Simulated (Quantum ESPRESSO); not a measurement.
# Carriers in CdH2 (invented, CdI2 type), part 5 of 6

Wanted: the gap, valleys, effective masses and constant-relaxation-time transport of CdH2 (invented, CdI2 type).

Quantum ESPRESSO 7.5; DFT PBE, scalar-relativistic, plane waves, SG15 norm-conserving pseudopotentials.

So far, gap on the ground-state mesh (eV): step 2 (a first look on a coarse mesh) 1.66; step 3 (relaxation) 1.63. The relaxed cell has a = 3.170, c = 5.156 Å (conventional setting).

## (7) Search between mesh points

An extremum need not lie on a mesh point. Small steps around each candidate give slope and curvature, and a Newton step moves towards the true extremum.

Input file bands.in:

```
 &control
  verbosity = 'high'
    calculation='bands',
    prefix='x',
    outdir='./tmp',
    pseudo_dir='./pseudo',
 /
 &system
  nbnd = 20
    ibrav=0,
    nat=3,
    ntyp=2,
    ecutwfc=60.0,
    occupations='fixed',
 /
 &electrons
  diago_full_acc = .true.
  diago_thr_init = 1.0d-9
    conv_thr=1.0d-12,
    mixing_beta=0.7,
    electron_maxstep=100,
 /
ATOMIC_SPECIES
 Cd    112.4140  Cd.upf
 H       1.0080  H.upf
CELL_PARAMETERS angstrom
     3.169670941    0.000000000    0.000000000
    -1.584835470    2.745015557    0.000000000
     0.000000000    0.000000000    5.156278578
ATOMIC_POSITIONS crystal
 Cd     0.000000000   0.000000000   0.000000000
 H      0.333333333   0.666666667   0.197676118
 H      0.666666667   0.333333333   0.802323882
K_POINTS crystal
 19
   0.222222222  0.222222222  0.000000000 1
   0.254297237  0.206184715  0.000000000 1
   0.222222222  0.250000000  0.000000000 1
   0.222222222  0.222222222  0.052178196 1
   0.244902683  0.230523847  0.000000000 1
   0.244902683  0.191240137  0.000000000 1
   0.244902683  0.210881992  0.036895556 1
   0.244902683  0.210881992 -0.036895556 1
   0.222222222  0.241864077  0.036895556 1
   0.222222222  0.241864077 -0.036895556 1
   0.190147207  0.238259730  0.000000000 1
   0.222222222  0.194444444  0.000000000 1
   0.222222222  0.222222222 -0.052178196 1
   0.199541762  0.213920597  0.000000000 1
   0.199541762  0.253204308  0.000000000 1
   0.199541762  0.233562452 -0.036895556 1
   0.199541762  0.233562452  0.036895556 1
   0.222222222  0.202580367 -0.036895556 1
   0.222222222  0.202580367  0.036895556 1
```

Run with:

```
OMP_NUM_THREADS=1 mpirun -n 4 pw.x -nk 4 -in bands.in > bands.out
```

The log of the run:

```text
[banner, memory and clock lines left out]
Program PWSCF v.7.5

     Atomic positions and unit cell read from directory:
     ./tmp/x.save/

     Message from routine setup:
     using ibrav=0 with symmetry is DISCOURAGED, use correct ibrav instead

     G-vector sticks info

     bravais-lattice index     =            0
     lattice parameter (alat)  =       5.9898  a.u.
     unit-cell volume          =     302.7554 (a.u.)^3
     number of atoms/cell      =            3
     number of atomic types    =            2
     number of electrons       =        22.00
     number of Kohn-Sham states=           20
     kinetic-energy cutoff     =      60.0000  Ry
     charge density cutoff     =     240.0000  Ry
     Exchange-correlation= PBE
                           (   1   4   3   4   0   0   0)

     celldm(1)=   5.989810  celldm(2)=   0.000000  celldm(3)=   0.000000
     celldm(4)=   0.000000  celldm(5)=   0.000000  celldm(6)=   0.000000

     crystal axes: (cart. coord. in units of alat)
               a(1) = (   1.000000   0.000000   0.000000 )
               a(2) = (  -0.500000   0.866025   0.000000 )
               a(3) = (   0.000000   0.000000   1.626755 )

     reciprocal axes: (cart. coord. in units 2 pi/alat)
               b(1) = (  1.000000  0.577350 -0.000000 )
               b(2) = (  0.000000  1.154701  0.000000 )
               b(3) = (  0.000000 -0.000000  0.614721 )

     PseudoPot. # 1 for Cd read from file:
     ./pseudo/Cd.upf
     Pseudo is Norm-conserving, Zval = 20.0
     Using radial grid of  602 points,  6 beta functions with:
                l(1) =   0
                l(2) =   0
                l(3) =   1
                l(4) =   1
                l(5) =   2
                l(6) =   2

     PseudoPot. # 2 for H  read from file:
     ./pseudo/H.upf
     Pseudo is Norm-conserving, Zval =  1.0
     Using radial grid of  602 points,  2 beta functions with:
                l(1) =   0
                l(2) =   0

     atomic species   valence    mass     pseudopotential
     Cd               20.00   112.41400     Cd( 1.00)
     H                 1.00     1.00800     H ( 1.00)

     12 Sym. Ops., with inversion, found

   Cartesian axes

     site n.     atom                  positions (alat units)
         1        Cd     tau(   1) = (   0.0000000   0.0000000   0.0000000  )
         2        H      tau(   2) = (  -0.0000000   0.5773503   0.3215706  )
         3        H      tau(   3) = (   0.5000000   0.2886751   1.3051845  )

   Crystallographic axes

     site n.     atom                  positions (cryst. coord.)
         1        Cd     tau(   1) = (  0.0000000  0.0000000  0.0000000  )
         2        H      tau(   2) = (  0.3333333  0.6666667  0.1976761  )
         3        H      tau(   3) = (  0.6666667  0.3333333  0.8023239  )

     number of k points=    19
                       cart. coord. in units 2pi/alat
        k(    1) = (   0.2222222   0.3849002   0.0000000), wk =   0.1052632
        k(    2) = (   0.2542972   0.3849002   0.0000000), wk =   0.1052632
        k(    3) = (   0.2222222   0.4169752   0.0000000), wk =   0.1052632
        k(    4) = (   0.2222222   0.3849002   0.0320750), wk =   0.1052632
        k(    5) = (   0.2449027   0.4075806   0.0000000), wk =   0.1052632
        k(    6) = (   0.2449027   0.3622197   0.0000000), wk =   0.1052632
        [...]

                       cryst. coord.
        k(    1) = (   0.2222222   0.2222222   0.0000000), wk =   0.1052632
        k(    2) = (   0.2542972   0.2061847   0.0000000), wk =   0.1052632
        k(    3) = (   0.2222222   0.2500000   0.0000000), wk =   0.1052632
        k(    4) = (   0.2222222   0.2222222   0.0521782), wk =   0.1052632
        k(    5) = (   0.2449027   0.2305238   0.0000000), wk =   0.1052632
        k(    6) = (   0.2449027   0.1912401   0.0000000), wk =   0.1052632
        [...]

     Dense  grid:    19027 G-vectors     FFT dimensions: (  30,  30,  50)

     Dynamical RAM for                 wfc:       0.73 MB

     Dynamical RAM for     wfc (w. buffer):       0.73 MB

     Dynamical RAM for           str. fact:       0.58 MB

     Dynamical RAM for           local pot:       0.00 MB

     Dynamical RAM for          nlocal pot:       0.80 MB

     Dynamical RAM for                qrad:       2.49 MB

     Dynamical RAM for          rho,v,vnew:       1.90 MB

     Dynamical RAM for           G-vectors:       1.23 MB

     Dynamical RAM for          h,s,v(r/c):       0.07 MB

     Dynamical RAM for          <psi|beta>:       0.01 MB

     Dynamical RAM for                 psi:       1.45 MB

     Dynamical RAM for                hpsi:       1.45 MB

     Dynamical RAM for      wfcinit/wfcrot:       1.46 MB

     The potential is recalculated from file :
     ./tmp/x.save/charge-density

     Starting wfcs are random

     Band Structure Calculation
     Davidson diagonalization with overlap

     Computing kpt #:     1  of     5 on this pool

     Computing kpt #:     2  of     5 on this pool

     Computing kpt #:     3  of     5 on this pool

     Computing kpt #:     4  of     5 on this pool

     Computing kpt #:     5  of     5 on this pool

     ethr =  1.00E-09,  avg # of iterations = 28.5

     End of band structure calculation

          k = 0.2222 0.3849 0.0000 (  2377 PWs)   bands (ev):

   -96.3776 -57.4344 -57.4247 -57.4126  -2.9584  -2.4749  -2.4368  -2.1743
    -1.9103   0.9839   5.2578   9.0016  10.7396  12.3119  14.1450  15.6220
    18.9516  19.5957  22.4212  24.5584

          k = 0.2543 0.3849 0.0000 (  2371 PWs)   bands (ev):

   -96.3775 -57.4349 -57.4252 -57.4125  -2.9803  -2.4720  -2.4203  -2.1765
    -1.9097   1.2045   5.2705   8.7441  10.7073  12.4385  14.0102  15.4441
    18.4781  19.5842  22.3861  24.8375

          k = 0.2222 0.4170 0.0000 (  2381 PWs)   bands (ev):

   -96.3775 -57.4351 -57.4257 -57.4124  -2.9702  -2.4687  -2.4324  -2.1854
    -1.9125   1.3656   5.2851   8.5838  10.6646  12.4941  14.0012  15.2050
    18.4147  19.2775  22.7143  24.8192

          k = 0.2222 0.3849 0.0321 (  2374 PWs)   bands (ev):

   -96.3776 -57.4344 -57.4247 -57.4126  -2.9586  -2.4748  -2.4370  -2.1743
    -1.9099   0.9884   5.2474   9.0059  10.6884  12.3881  14.1432  15.5717
    19.0084  19.6781  22.4028  24.5548

     [... levels at further points cut ...]
          k = 0.2222 0.3622 0.0227 (  2373 PWs)   bands (ev):

   -96.3776 -57.4338 -57.4240 -57.4127  -2.9519  -2.4854  -2.4309  -2.1614
    -1.9135   0.7291   5.1922   9.3071  10.8178  12.2206  14.2765  15.9216
    19.2686  19.9825  22.1306  24.4310

     XML data file, pseudopotentials, collected wavefunctions
```

The job ended after 2.6 s (4 MPI ranks of Arm Neoverse V1, shared host; peak memory 0.09 GiB; 9.9 s of CPU time).

## (8) Search between mesh points

Input file bands.in:

```
 &control
  verbosity = 'high'
    calculation='bands',
    prefix='x',
    outdir='./tmp',
    pseudo_dir='./pseudo',
 /
 &system
  nbnd = 20
    ibrav=0,
    nat=3,
    ntyp=2,
    ecutwfc=60.0,
    occupations='fixed',
 /
 &electrons
  diago_full_acc = .true.
  diago_thr_init = 1.0d-9
    conv_thr=1.0d-12,
    mixing_beta=0.7,
    electron_maxstep=100,
 /
ATOMIC_SPECIES
 Cd    112.4140  Cd.upf
 H       1.0080  H.upf
CELL_PARAMETERS angstrom
     3.169670941    0.000000000    0.000000000
    -1.584835470    2.745015557    0.000000000
     0.000000000    0.000000000    5.156278578
ATOMIC_POSITIONS crystal
 Cd     0.000000000   0.000000000   0.000000000
 H      0.333333333   0.666666667   0.197676118
 H      0.666666667   0.333333333   0.802323882
K_POINTS crystal
 19
   0.236574222  0.236574221  0.000000000 1
   0.247265893  0.231228386  0.000000000 1
   0.236574222  0.245833481  0.000000000 1
   0.236574222  0.236574221  0.017392732 1
   0.244134375  0.239341430  0.000000000 1
   0.244134375  0.226246860  0.000000000 1
   0.244134375  0.232794145  0.012298519 1
   0.244134375  0.232794145 -0.012298519 1
   0.236574222  0.243121506  0.012298519 1
   0.236574222  0.243121506 -0.012298519 1
   0.225882550  0.241920057  0.000000000 1
   0.236574222  0.227314962  0.000000000 1
   0.236574222  0.236574221 -0.017392732 1
   0.229014068  0.233807013  0.000000000 1
   0.229014068  0.246901583  0.000000000 1
   0.229014068  0.240354298 -0.012298519 1
   0.229014068  0.240354298  0.012298519 1
   0.236574222  0.230026936 -0.012298519 1
   0.236574222  0.230026936  0.012298519 1
```

The log of the run:

```text
[banner, memory and clock lines left out]
Program PWSCF v.7.5

     Atomic positions and unit cell read from directory:
     ./tmp/x.save/

     Message from routine setup:
     using ibrav=0 with symmetry is DISCOURAGED, use correct ibrav instead

     G-vector sticks info

     bravais-lattice index     =            0
     lattice parameter (alat)  =       5.9898  a.u.
     unit-cell volume          =     302.7554 (a.u.)^3
     number of atoms/cell      =            3
     number of atomic types    =            2
     number of electrons       =        22.00
[...]
18.3655  19.1339  22.8683  24.8217

          k = 0.2366 0.4205 0.0000 (  2379 PWs)   bands (ev):

[...]
18.3219  19.0597  22.9485  24.8349

          k = 0.2366 0.4098 0.0107 (  2382 PWs)   bands (ev):

[...]
18.4858  19.1882  22.8212  24.7573

     [... levels at further points cut ...]
          k = 0.2366 0.4022 0.0076 (  2384 PWs)   bands (ev):

   -96.3775 -57.4349 -57.4255 -57.4124  -2.9642  -2.4689  -2.4374  -2.1853
    -1.9116   1.2866   5.2887   8.6673  10.6636  12.4649  14.0343  15.2629
    18.5837  19.2813  22.7234  24.7108

     XML data file, pseudopotentials, collected wavefunctions
```

Wall time 2.6 s (4 MPI ranks); peak memory 0.09 GiB; 9.9 s of CPU time.

[end of part 5 of 6]

[Launcher and loader lines and one remark on files are left out of these logs.]

[Logs are printed without paths, hosts, clocks, repeated set-up lines and the standing remarks that a program may print on its own settings, such as how far it seeks lower states.]

[Hosts, paths, dates, database ids (printed as entryN), source tags and the programs' standing remarks are cut or masked in the printed files.]
